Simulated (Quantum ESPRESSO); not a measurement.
## AlSbTe3 (Pm-3m): what a setting does to the phonons: relaxing the cell and atoms

Quantum ESPRESSO 7.5; DFT LDA, scalar-relativistic, plane waves, JTH PAW pseudopotentials.

The structure was built from a prototype and need not be the compound's stable phase.

The structure is cubic, space group Pm-3m (No. 221). The conventional cell has a = 5.335 Å, b = 5.335 Å, c = 5.335 Å, α = 90.00°, β = 90.00°, γ = 90.00°. Nearest to Sb lie 12 Te at 3.77 Å. Al has 6 Te at 2.67 Å nearest. Te has 2 Al at 2.67 Å nearest. Farther neighbours and most contacts between anions are not listed.

Relaxation path:

```
step  energy less that of the first step (eV)  largest force (eV/Å)  pressure (GPa)  volume (Å³)
   1                                   0.0000                0.0000           -3.78       151.85
   2                                  -0.0620                0.0000           -3.03       148.94
   3                                  -0.1265                0.0000           -1.74       144.64
   4                                  -0.1534                0.0000            0.23       139.21
   5                                  -0.1538                0.0000           -0.01       139.81
   6                                  -0.1538                0.0000            0.00       139.78
   7                                  -0.1538                0.0000            0.00       139.78
   8                                  -0.1519                0.0000           -0.03       139.78
```

```
conventional cell, symmetrised  before  after  change
                         a (Å)   5.335  5.190  -2.7 %
                         b (Å)   5.335  5.190  -2.7 %
                         c (Å)   5.335  5.190  -2.7 %
              volume (Å³/atom)   30.37  27.96  -7.9 %
```

The last row of the table of steps is pw.x's closing run on a basis chosen anew for the final cell, so its energy can jump.

This step gave:

- volume per atom: 27.96 Å³
- pressure: -0.02500 GPa

The volume changes by -7.9 % from the cell with which this run began.

What was run to get this?

The system, level and task follow from the heading and the kind of results. Meshes, cutoffs and thresholds can't be read from the results; these are the ones that the run used.

relax.in reads:

```
 &control
    calculation='vc-relax',
    prefix='x',
    outdir='./tmp',
    pseudo_dir='./pseudo',
    tprnfor=.true.,
    tstress=.true.,
    forc_conv_thr=2.0d-05,
    etot_conv_thr=1.0d-07,
    nstep=40,
 /
 &system
    ibrav=0,
    nat=5,
    ntyp=3,
    ecutwfc=40.0,
    ecutrho=200.0,
    occupations='smearing',
    smearing='mv',
    degauss=0.02,
 /
 &electrons
    conv_thr=1.0d-11,
    mixing_beta=0.7,
    electron_maxstep=100,
 /
 &ions
 /
 &cell
    press_conv_thr=0.2,
 /
ATOMIC_SPECIES
 Sb    121.7600  Sb.upf
 Al     26.9815  Al.upf
 Te    127.6000  Te.upf
CELL_PARAMETERS angstrom
     5.335000000    0.000000000    0.000000000
     0.000000000    5.335000000    0.000000000
     0.000000000    0.000000000    5.335000000
ATOMIC_POSITIONS crystal
 Sb     0.000000000   0.000000000   0.000000000
 Al     0.500000000   0.500000000   0.500000000
 Te     0.500000000   0.500000000   0.000000000
 Te     0.500000000   0.000000000   0.500000000
 Te     0.000000000   0.500000000   0.500000000
K_POINTS automatic
 6 6 6 0 0 0
```

Command:

```sh
> OMP_NUM_THREADS=1 mpirun -n 4 pw.x -nk 4 -in relax.in > relax.out
```

Cost of the run (Quantum ESPRESSO's pw.x, cell relaxation, LDA, AlSbTe3, 5 atoms, k-mesh 6×6×6, cutoff 40 Ry): 1.9 min of wall time on 4 MPI ranks of Arm Neoverse V2, shared host.

[Host names and launcher messages were left out of these logs when they were recorded.]

[Logs are printed without paths, hosts, clocks, repeated set-up lines and the standing remarks that a program may print on its own settings, such as how far it seeks lower states.]

[Hosts, paths, dates, database ids (printed as entryN), source tags and the programs' standing remarks are cut or masked in the printed files.]
